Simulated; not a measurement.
# 2H-LaBr2 monolayer in a perpendicular field

Wanted: the out-of-plane response of the 2H-LaBr2 monolayer. A positive field points along +c.

Calculated with an electronic-structure code; plane-wave DFT, PBE-D3(BJ), built-in PAW.

### Step 1. Set-up

The cell holds 3 atoms: 2 Br and 1 La. Cell: a = 4.191 Å, b = 4.191 Å, c = 39.247 Å, α = 90.0°, β = 90.0°, γ = 120.0°. Vacuum lies along c.

### Step 2. Relaxing the slab

The starting cell is a guess, so the in-plane lattice and the atoms are relaxed first, with the slab cut off from its images along the normal.

The input, input.yaml:

```yaml
crystal:
  lattice:
    - [4.191132, 0.0, 0.0]
    - [-2.095566, 3.6296267826, 0.0]
    - [0.0, 0.0, 39.2466065332]
  atoms:
    - { symbol: Br, position: [0.3333333333, 0.6666666667, 0.4471724195] }
    - { symbol: La, position: [0.0, 0.0, 0.5], spin: 1.0 }
    - { symbol: Br, position: [0.3333333333, 0.6666666667, 0.5528275805] }
  periodic: [true, true, false]
magnetization:
  spin_polarized: true
kpoints:
  mp_grid: { grid: [12, 12, 1] }
hamiltonian:
  xc: pbe
  dispersion: d3bj
scf:
  occupations: { method: fermi_dirac, width: 0.05 }
  convergence: { dr2_threshold: 1.0e-09 }
relax:
  f_tol: 0.004
  max_steps: 90
  cell: {}
output:
  write_potential: true
  write_density: true
  volumetric_format: npy
```

Launch:

```sh
> dft run input.yaml --threads 2 --pin off --max-ram 3072MiB --backend cpu --events-out ev --progress --plain --runs-dir out
```

Numbers of over 12 decimals in the logs are rounded to 6 here.

What it wrote:

```text
Warning: relax.cell: scf.convergence.dr2_threshold = 1e-9 eV is looser than the 1.49905202669e-10 eV advised for a relaxation that steers and ends on the stress (1e-10 eV for each atom of the cell: 3, times the square of relax.cell.stress_2d_tol = 0.05 N/m over 14.1 Å (the atoms' height at the walk's start and 5 Å past either face), 3.534e-2 GPa, over a crystal's default 0.05). What an SCF threshold leaves in a stress goes as its square root, and in the free energy as the threshold itself, and one threshold admits the most on a small cell: [figures from the program's tests cut] Set scf.convergence.dr2_threshold to 1.49905202669e-10 eV or tighter. [rest of the remark cut]
Engine: dft, aarch64-unknown-linux-gnu
Pseudopotentials: kind: paw
Pseudopotential: Br, paw, valence charge 7, recommended cutoff 420 eV (normal), Br.paw
Pseudopotential: La, paw, valence charge 11, recommended cutoff 420 eV (normal), La.paw
Functional definition: PBE
  parameter kappa = 0.804
  parameter beta = 0.066725
  exchange = pbe_x(kappa = kappa, mu = beta*pi^2/3)
  correlation = pbe_c(beta = beta)
Crystal: 3 atoms, lattice volume = 597.029 Å³
Basis set: ecut = 420 eV, 11489 PW (Γ), exchange–correlation on 60×60×540 points (8 copies of the dense FFT grid, shifted against one another)
Bands: 17, of which v1, the nominal top of the filled ones, is band 13 counted from 1 (12 counted from 0)
Symmetry: 12 space group operations
Space group: P-6m2 (ITA 187), of the structure as read, at distance tolerance 8.4e-5 Å
Magnetic group: BNS 187.209 (UNI 1439), of the structure as read, at distance tolerance 8.4e-5 Å
k-points: 19 of 144 (time reversal used)
Non-local potential: Br, projectors of the file, l = 0: 2, l = 1: 2, l = 2: 2
Non-local potential: La, projectors of the file, l = 0: 3, l = 1: 2, l = 2: 2, l = 3: 3
PAW form: soft (Blöchl's): semilocal exchange-correlation on the pseudo side does not see the compensation charge
PAW one-centre angular grid: Br, 110 points (default); XC on 64 Gauss nodes
PAW one-centre angular grid: La, 590 points (default); XC on 64 Gauss nodes
Initial density: superposition of atomic densities (neutral atoms: chi_scale 0, normalization atom)
Starting moments: Σ|m| = 1 μB on 1 of 3 sites
Initial wavefunctions: pseudopotential atomic-orbital guess
Functional: x = pbe(κ = 0.804, μ = 0.219515), c = pbe(β = 0.066725)
iter 1 solved again at ethr=2.38e-3 eV; its pass at ethr=3.10e-3 eV (dr2=5.94e-1 eV) is discarded
SCF iter   1: F=—  HF=-11822.247385 eV  |F-HF|=—  |Δ(HF+E_count)|=         —  Δρ=4.87e-3 (↑4.87e-3 ↓3.78e-3)  dr2=5.95e-1  dr2_m=3.26e-2  M=0.877 μB ∫|m|=0.891 μB  β_m=0.30  ethr=2.38e-3  ⟨swp⟩=1.0  Hψ=5223  notcnv=0
Mixer restart at iter 1: flushing history
preconditioner: auto → LDOS  [metal: Δε(μ)=0.047 eV  Ē_g=5.060 eV  σ=0.050 eV  W_gap=0.22  n_scr=20 (ndim 8)  ℏωp=5.5 eV  f_vac=0.786  D(μ)=1.63/eV (n_scr^D=8)]
spin=Collinear: LDOS preconditioning applied to the charge; magnetization (m = ρ↑ − ρ↓) channel mixes plain (no charge-response kernel on spin).
SCF iter   2: F=—  HF=-11822.202645 eV  |F-HF|=—  |Δ(HF+E_count)|=   4.47e-2  Δρ=3.11e-3 (↑3.11e-3 ↓2.43e-3)  dr2=1.57e-1  dr2_m=1.73e-2  M=0.958 μB ∫|m|=0.972 μB  β_m=0.45  ethr=2.38e-3  ⟨swp⟩=3.8  Hψ=1236  notcnv=0
SCF iter   3: F=—  HF=-11822.276850 eV  |F-HF|=—  |Δ(HF+E_count)|=         —  Δρ=1.24e-3 (↑1.24e-3 ↓9.64e-4)  dr2=1.44e-2  dr2_m=3.17e-3  M=0.998 μB ∫|m|=1.014 μB  β_m=0.45  ethr=6.28e-4  ⟨swp⟩=5.7  Hψ=1808  notcnv=0
SCF iter   4: F=—  HF=-11822.292708 eV  |F-HF|=—  |Δ(HF+E_count)|=   1.59e-2  Δρ=6.90e-4 (↑6.90e-4 ↓4.82e-4)  dr2=3.57e-3  dr2_m=9.46e-4  M=0.999 μB ∫|m|=1.015 μB  β_m=0.70  ethr=5.76e-5  ⟨swp⟩=3.4  Hψ=1559  notcnv=0
SCF iter   5: F=—  HF=-11822.299262 eV  |F-HF|=—  |Δ(HF+E_count)|=   6.55e-3  Δρ=1.35e-4 (↑1.35e-4 ↓1.34e-4)  dr2=1.65e-3  dr2_m=1.28e-5  M=0.999 μB ∫|m|=1.014 μB  β_m=0.58  ethr=1.43e-5  ⟨swp⟩=2.9  Hψ=1544  notcnv=0
SCF iter   6: F=—  HF=-11822.298955 eV  |F-HF|=—  |Δ(HF+E_count)|=   3.08e-4  Δρ=5.62e-5 (↑5.62e-5 ↓5.27e-5)  dr2=8.40e-5  dr2_m=2.10e-6  M=0.999 μB ∫|m|=1.013 μB  β_m=0.76  ethr=6.59e-6  ⟨swp⟩=2.3  Hψ=971  notcnv=0
SCF iter   7: F=—  HF=-11822.298791 eV  |F-HF|=—  |Δ(HF+E_count)|=   1.64e-4  Δρ=1.64e-5 (↑1.64e-5 ↓1.31e-5)  dr2=4.47e-6  dr2_m=4.45e-7  M=1.000 μB ∫|m|=1.013 μB  β_m=0.72  ethr=3.36e-7  ⟨swp⟩=3.2  Hψ=1374  notcnv=0
SCF iter   8: F=—  HF=-11822.298789 eV  |F-HF|=—  |Δ(HF+E_count)|=   1.72e-6  Δρ=4.96e-6 (↑4.96e-6 ↓3.54e-6)  dr2=4.39e-7  dr2_m=5.80e-8  M=1.000 μB ∫|m|=1.013 μB  β_m=0.83  ethr=1.79e-8  ⟨swp⟩=3.1  Hψ=1352  notcnv=0
SCF iter   9: F=—  HF=-11822.298789 eV  |F-HF|=—  |Δ(HF+E_count)|=   4.36e-8  Δρ=6.42e-7 (↑6.42e-7 ↓6.39e-7)  dr2=3.50e-9  dr2_m=1.59e-9  M=1.000 μB ∫|m|=1.013 μB  β_m=0.87  ethr=1.76e-9  ⟨swp⟩=3.5  Hψ=1390  notcnv=0
SCF iter  10: F=-11822.298789 eV  HF=-11822.298789 eV  |F-HF|=7.35e-10  |Δ(HF+E_count)|=   1.64e-8  Δρ=1.59e-7 (↑1.59e-7 ↓1.39e-7)  dr2=2.59e-10  dr2_m=6.39e-11  M=1.000 μB ∫|m|=1.013 μB  ethr=4.00e-12  ⟨swp⟩=9.1  Hψ=5819  notcnv=0
SCF 1 converged in 10 iterations: F = -11822.298789 eV  dr2 = 2.59e-10
  greatest PAW one-centre occupation: 0.971 electrons in one spin orbital (limit 2), on the La atom at site 1 (counted from 0), in its partial waves of l = 0
relax step   1: F+E_penalty+E_count = -11822.29878923 eV  Δ(F+E_penalty+E_count) = +0.000e0 eV  max|allowed force component| = 8.322e-1 eV/Å  Δτ_max = 0.0000 Å  P = -2.375 N/m  Ω = 597.029 Å³  fix = [c, alpha, beta]  reactions: c -0.000 N/m  (10 SCF iters, accepted)
Crystal: 3 atoms, lattice volume = 590.351 Å³
Basis set: ecut = 420 eV, 11369 PW (Γ), exchange–correlation on 60×60×540 points (8 copies of the dense FFT grid, shifted against one another)
Initial density: handed on by an earlier stage of this run
Starting moments: Σ|m| = 1 μB on 1 of 3 sites; this step starts from the density that it was given
Initial wavefunctions: those handed on with the density
iter 1 solved again at ethr=1.08e-3 eV; its pass at ethr=3.10e-3 eV (dr2=2.71e-1 eV) is discarded
SCF iter   1: F=—  HF=-11822.525030 eV  |F-HF|=—  |Δ(HF+E_count)|=         —  Δρ=1.73e-3 (↑1.73e-3 ↓1.51e-3)  dr2=2.62e-1  dr2_m=6.33e-4  M=1.000 μB ∫|m|=1.018 μB  β_m=0.30  ethr=1.08e-3  ⟨swp⟩=2.0  Hψ=6907  notcnv=0
preconditioner: auto → Resta (q_TF=auto, 1.611 Å⁻¹)  ε∞=2.3  [insulator: Δε(μ)=0.733 eV  Ē_g=4.900 eV  σ=0.050 eV  W_gap=1.00  n_scr=20 (ndim 8)  ℏωp=5.5 eV  f_vac=0.802  D(μ)=0.01/eV (n_scr^D=0)  ε∞_Penn≈2.3  vacuum switching on, ρ_ref=1.7e-3 e/Å³]
[...]
SCF iter   4: F=—  HF=-11822.482714 eV  |F-HF|=—  |Δ(HF+E_count)|=   9.87e-6  Δρ=2.36e-5 (↑2.36e-5 ↓1.76e-5)  dr2=7.54e-6  dr2_m=9.78e-7  M=1.000 μB ∫|m|=1.016 μB  β_m=0.56  ethr=1.30e-7  ⟨swp⟩=2.7  Hψ=1133  notcnv=0
SCF iter   5: F=—  HF=-11822.482716 eV  |F-HF|=—  |Δ(HF+E_count)|=   2.07e-6  Δρ=5.34e-6 (↑5.34e-6 ↓3.70e-6)  dr2=4.30e-7  dr2_m=5.02e-8  M=1.000 μB ∫|m|=1.016 μB  β_m=0.72  ethr=3.02e-8  ⟨swp⟩=3.1  Hψ=1379  notcnv=0
SCF iter   6: F=—  HF=-11822.482716 eV  |F-HF|=—  |Δ(HF+E_count)|=   8.99e-8  Δρ=6.21e-7 (↑6.21e-7 ↓6.04e-7)  dr2=1.34e-8  dr2_m=5.21e-10  M=1.000 μB ∫|m|=1.016 μB  β_m=0.80  ethr=1.72e-9  ⟨swp⟩=3.1  Hψ=1314  notcnv=0
SCF iter   7: F=—  HF=-11822.482716 eV  |F-HF|=—  |Δ(HF+E_count)|=  3.86e-10  Δρ=1.52e-7 (↑1.52e-7 ↓1.23e-7)  dr2=6.71e-10  dr2_m=1.41e-11  M=1.000 μB ∫|m|=1.016 μB  β_m=0.81  ethr=5.35e-11  ⟨swp⟩=3.5  Hψ=1415  notcnv=0
SCF iter   8: F=-11822.482716 eV  HF=-11822.482716 eV  |F-HF|=5.46e-12  |Δ(HF+E_count)|=  7.28e-12  Δρ=3.56e-8 (↑3.56e-8 ↓2.79e-8)  dr2=3.14e-11  dr2_m=1.17e-12  M=1.000 μB ∫|m|=1.016 μB  ethr=2.69e-12  ⟨swp⟩=8.9  Hψ=5290  notcnv=0
SCF 3 converged in 8 iterations: F = -11822.482716 eV  dr2 = 3.14e-11
relax step   3: F+E_penalty+E_count = -11822.48271575 eV  Δ(F+E_penalty+E_count) = -1.150e-2 eV  max|allowed force component| = 9.119e-3 eV/Å  Δτ_max = 0.0283 Å  P = -0.466 N/m  Ω = 580.425 Å³  energy of the carried Pulay correction = +1.309e-4 eV  fix = [c, alpha, beta]  reactions: c -0.000 N/m  (8 SCF iters, accepted)
[...]
relax step   4: F+E_penalty+E_count = -11822.48818827 eV  Δ(F+E_penalty+E_count) = -5.473e-3 eV  max|allowed force component| = 6.435e-3 eV/Å  Δτ_max = 0.0228 Å  P = +0.039 N/m  Ω = 565.949 Å³  energy of the carried Pulay correction = +2.480e-4 eV  fix = [c, alpha, beta]  reactions: c +0.000 N/m  (7 SCF iters, accepted)
[...]
relax step   5: F+E_penalty+E_count = -11822.48820522 eV  Δ(F+E_penalty+E_count) = -1.695e-5 eV  max|allowed force component| = 4.402e-4 eV/Å  Δτ_max = 0.0001 Å  P = -0.002 N/m  Ω = 566.699 Å³  energy of the carried Pulay correction = +2.419e-4 eV  fix = [c, alpha, beta]  reactions: c -0.000 N/m  (6 SCF iters, accepted)
Initial wavefunctions: pseudopotential atomic-orbital guess (no wavefunctions were taken with the density)
iter 1 solved again at ethr=4.38e-8 eV; its pass at ethr=3.10e-3 eV (dr2=1.10e-5 eV) is discarded
SCF iter   1: F=—  HF=-11822.487896 eV  |F-HF|=—  |Δ(HF+E_count)|=         —  Δρ=5.25e-6 (↑4.99e-6 ↓5.25e-6)  dr2=8.12e-8  dr2_m=2.13e-9  M=1.000 μB ∫|m|=1.016 μB  β_m=0.65  ethr=4.38e-8  ⟨swp⟩=8.8  Hψ=9085  notcnv=0
preconditioner: auto → Resta (q_TF=auto, 1.622 Å⁻¹)  ε∞=2.1  [insulator: Δε(μ)=0.573 eV  Ē_g=5.283 eV  σ=0.050 eV  W_gap=0.99  n_scr=20 (ndim 8)  ℏωp=5.6 eV  f_vac=0.798  D(μ)=0.01/eV (n_scr^D=0)  ε∞_Penn≈2.1  vacuum switching on, ρ_ref=2.0e-3 e/Å³]
spin=Collinear: Resta preconditioning applied to the charge; magnetization (m = ρ↑ − ρ↓) channel mixes plain (no charge-response kernel on spin).
SCF iter   2: F=—  HF=-11822.487916 eV  |F-HF|=—  |Δ(HF+E_count)|=   2.00e-5  Δρ=2.01e-6 (↑1.90e-6 ↓2.01e-6)  dr2=1.19e-8  dr2_m=3.26e-10  M=1.000 μB ∫|m|=1.016 μB  β_m=0.65  ethr=3.25e-10  ⟨swp⟩=3.6  Hψ=1632  notcnv=0
SCF iter   3: F=—  HF=-11822.487916 eV  |F-HF|=—  |Δ(HF+E_count)|=   6.46e-8  Δρ=2.00e-7 (↑2.00e-7 ↓1.59e-7)  dr2=1.30e-9  dr2_m=1.53e-11  M=1.000 μB ∫|m|=1.016 μB  β_m=0.59  ethr=4.78e-11  ⟨swp⟩=3.3  Hψ=1384  notcnv=0
SCF iter   4: F=-11822.487916 eV  HF=-11822.487916 eV  |F-HF|=6.18e-11  |Δ(HF+E_count)|=  1.09e-10  Δρ=8.40e-8 (↑8.40e-8 ↓7.24e-8)  dr2=8.02e-11  dr2_m=2.32e-12  M=1.000 μB ∫|m|=1.016 μB  ethr=4.00e-12  ⟨swp⟩=8.5  Hψ=5009  notcnv=0
SCF 6 converged in 4 iterations: F = -11822.487916 eV  dr2 = 8.02e-11
relax step   6: F+E_penalty+E_count = -11822.48791598 eV  Δ(F+E_penalty+E_count) = +2.892e-4 eV  max|allowed force component| = 4.246e-4 eV/Å  Δτ_max = 0.0000 Å  P = -0.000 N/m  Ω = 566.699 Å³  fix = [c, alpha, beta]  reactions: c -0.000 N/m  stress off target by 8.37e-6 N/m on what of the cell is left free  SCF on the basis re-selected at this cell (its energy is not comparable with the rows above)  (4 SCF iters)
basis re-selected at this cell: Δ(F+E_penalty+E_count) = +2.892e-4 eV, ΔP = +0.002 N/m vs the last step (what re-selecting the basis moved, of the pressure what is left beyond the Pulay correction that the steps carried, after the strain that the cell walked since its last selection, with what the two solves' SCF thresholds leave and, on support functions, any second-order correction that the steps lacked; it is no m [...]
WARN: The output density's exchange-correlation potential varies sharply where the density is thin. Do not read a vacuum level from v_tot or v_xc, or from such a field of the output density. On a cell that repeats whose density bears no net charge and no dipole along the vacuum's axis use v_es (v_loc + v_h of the components); under efield.dipole_correction with no amplitude use v_es + v_field, which holds any externa [...]
SCF converged after 4 iterations
Magnetization: 0.9995 μB (12.9998 up, 12.0002 down)
Absolute magnetization: 1.0158 μB (∫|ρ↑−ρ↓|, with the PAW one-centre terms)
Spin contamination: 0.0023 ħ² per cell (⟨S²⟩ above its minimum at these occupations)
Per-site moments (μB) at R_I (Å): [(0.016128, 1.257171), (0.355512, 1.257171), (0.016128, 1.257171)]
Free energy (F): -11822.487916 eV
Harris-Foulkes:  -11822.487916 eV  (|F-HF|=6.18e-11)
Internal energy: -11822.487729 eV  (E = F + TS)
E sigma→0 (E₀):  -11822.487823 eV
Entropy (-TS):   -0.000187 eV (-0.062 meV/atom)
Fermi energy:    -3.893695 eV
--- Per-component energies (eV) ---
  E_band       = -390.421612
  E_kinetic    = 458.816079
  E_local      = -32209.204499  (includes V_loc(G=0)·N_el)
  E_nonlocal   = 237.151147
  E_hartree    = 15782.655064
  E_xc         = -668.350018
  E_vxc        = -354.703599  (∫ρ·V_xc dr)
  E_paw        = -9910.562768  (= ΣΔE_a)
  E_vpaw       = -87.790553  (= ΣTr[D̂ρ^β])
  E_aug_tail   = -0.000000  (compensation charges beyond the density's cutoff)
  E_ewald      = 14487.612707
  E_disp       = -0.605440  (pairwise vdW)
  E_smearing   = -0.000187  (= −TS)
  E_closure    = 0.000000  (closes the sum)
  Σ components = -11822.487916   (vs F -11822.487916, Δ=0.00e0)
--- Forces (eV/Å), atoms counted from 1 ---
  atom   1  Br     0.00000000    -0.00000000     0.00042463
  atom   2  La     0.00000000    -0.00000000     0.00000000
  atom   3  Br     0.00000000    -0.00000000    -0.00042463
  max |Σ_I F_I| component: 3.33e-16 eV/Å
--- 2D stress c σ (N/m, compression-positive) ---
       -0.000008       0.000000       0.000000
        0.000000      -0.000008       0.000000
        0.000000       0.000000      -0.000000
  P = ½ c Tr σ = -0.0000 N/m
--- Band table (eV; the first three rows and the last of 38) ---
  k-point 0 ↑: bands = [... 9 lower, -8.0480, -7.9553, -7.9553, -4.2971, -3.2543, -2.9348, -2.9348, -2.7764]
  k-point 1 ↑: bands = [... 9 lower, -8.0463, -7.9955, -7.8613, -4.2986, -3.1963, -2.9633, -2.9602, -2.8094]
  k-point 2 ↑: bands = [... 9 lower, -8.1009, -8.0110, -7.8453, -4.3789, -3.1187, -3.0082, -2.9341, -2.8660]
  k-point 18 ↓: bands = [... 9 lower, -8.5529, -8.2574, -8.2151, -3.0697, -2.9305, -2.8446, -2.8115, -2.6842]
  the weakly bound empty levels are not read free of the cell's end (no_gap_told)
--- Relaxed structure (5 steps of the walk, 5 accepted, 1 SCFs on fresh bases) ---
  F+E_penalty+E_count = -11822.48791598 eV   max|allowed force component| = 4.246e-4 eV/Å   (the final SCF, on the basis selected at the relaxed cell)
  cell:  # Å, volume = 566.6987 Å³
    - [4.083285, -5.986685887298263e-18, 0]
    - [-2.041643, 3.536229, 0]
    - [0, 0, 39.2466065332]
  atoms:
    - { symbol: Br, position: [0.333333, 0.666667, 0.450786] }
    - { symbol: La, position: [0, -2.878355989888597e-17, 0.500000] }
    - { symbol: Br, position: [0.333333, 0.666667, 0.549214] }
```

Wall time 2.5 min (2 threads of Arm Neoverse V1, shared host); peak memory 0.91 GiB; 4.8 min of CPU time.

Relaxation path:

```tsv
step	energy less that of the first step (eV)	largest force component (eV/Å)	volume (Å³)
1	0.0000	0.8322	597.03
2	-0.1724	0.0807	590.35
3	-0.1839	0.0091	580.42
4	-0.1894	0.0064	565.95
5	-0.1894	0.0004	566.70
6*	-0.1891	0.0004	566.70
```

Relaxation steps marked * repeat the geometry before them on a plane-wave basis chosen anew for their cell, so energy and pressure can jump there.

Forces are held to the 12 operations that the run works with; a distortion that breaks them can't arise in this run.

```tsv
cell as run	before	after	change
a (Å)	4.191	4.083	-2.6 %
b (Å)	4.191	4.083	-2.6 %
```

The atoms that moved most (Å, along periodic axes as changes of fractional coordinates times the final cell, across vacuum about the mean position):

```tsv
atom	dx	dy	dz	length
Br1	0.000	0.000	0.142	0.142
Br3	0.000	0.000	-0.142	0.142
```

The relaxed structure:

```xyz
3
Lattice="4.0833 0.0000 0.0000 -2.0416 3.5362 0.0000 0.0000 0.0000 39.2466" Properties=species:S:1:pos:R:3
Br    0.0000    2.3575   17.6918
La    0.0000    0.0000   19.6233
Br    0.0000    2.3575   21.5548
```

Numbers from this step:

- energy at zero smearing: -11822.4878 eV
- total moment: 0.9995 μB
- site moments: 0.01613, 0.3555, 0.01613 μB

Site moment by atom:

```tsv
atom	site moment (μB)
Br1	0.016
La2	0.356
Br3	0.016
```

The lattice constant a goes from 4.191 to 4.083 Å.

(Part 1 of 2 ends here.)

[Logs are printed without paths, hosts, clocks, repeated set-up lines and the standing remarks that a program may print on its own settings, such as how far it seeks lower states.]

[Hosts, paths, dates, database ids (printed as entryN), source tags and the programs' standing remarks are cut or masked in the printed files.]

[Maps of the electrostatic potential energy from the program leave out the sawtooth potential of an applied field or a dipole correction, so their vacuum need not be flat; planar profiles and work functions include it.]
